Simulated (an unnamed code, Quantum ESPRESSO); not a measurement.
# 1T-CaF2, 1 layer: the gap on the mesh at a withheld member of a series

Method. Quantum ESPRESSO 7.5, PBE, SG15 norm-conserving. Cell and atoms are relaxed under PBE (GBRV files) and held. Screened hybrids with norm-conserving files, screening 0.106 per bohr, fixed occupations, a 9×9×1 mesh with exchange on 3×3×1 q points. Levels count from the potential in the middle of the vacuum. The series steps the share of short-range exact exchange (0.25 is HSE06, 0 is PBE).

```
share of short-range exact exchange  gap on the mesh (eV)
                                  0                 7.113
                                0.1                 7.879
                                0.2                 8.654
                               0.25                 9.044
                                0.3                 9.436
                                0.4                10.224
```

One more run was made and is withheld. What is the gap on the mesh at 0.15?

By hand: The rows at 0.1 and 0.2 give a slope of (8.654 − (7.879))/(0.2 − (0.1)) = 7.75, so a straight line gives 8.266 eV. A parabola through these and the row at 0 gives 8.265 eV.

**Check.** 8.265 eV. The line misses by +0.001 and the parabola by 0.000 eV. Both misses are under 5 % of the step from the nearer row.

**Limits.** Gaps are those of the mesh; no spin-orbit coupling; the q mesh was not tested; the geometry stays that of PBE.

Measured cost of this study's runs, whether or not they are used above (CaF2, 3 atoms), all on 4 MPI ranks of Arm Neoverse V1, shared host:

| program | run | level | k-mesh | cutoff | runs | wall time |
| --- | --- | --- | --- | --- | --- | --- |
| Quantum ESPRESSO's pw.x | SCF | PBE | 9×9×1 | 60 Ry | 1 | 11 s |
| Quantum ESPRESSO's pp.x | post-processing | PBE | – | – | 1 | 0.78 s |
| Quantum ESPRESSO's pw.x | SCF | screened hybrid | 9×9×1 | 60 Ry | 5 | 44 to 64 s each |
| Quantum ESPRESSO's pp.x | post-processing | screened hybrid | – | – | 5 | 0.74 to 0.75 s each |
| Quantum ESPRESSO's pw.x | SCF | HSE06 | 9×9×1 | 60 Ry | 1 | 55 s |
| Quantum ESPRESSO's pp.x | post-processing | HSE06 | – | – | 1 | 0.74 s |

Each time is that of one step. Some steps read the files of earlier runs, which need not all be listed here.

[Logs are printed without paths, hosts, clocks, repeated set-up lines and the standing remarks that a program may print on its own settings, such as how far it seeks lower states.]
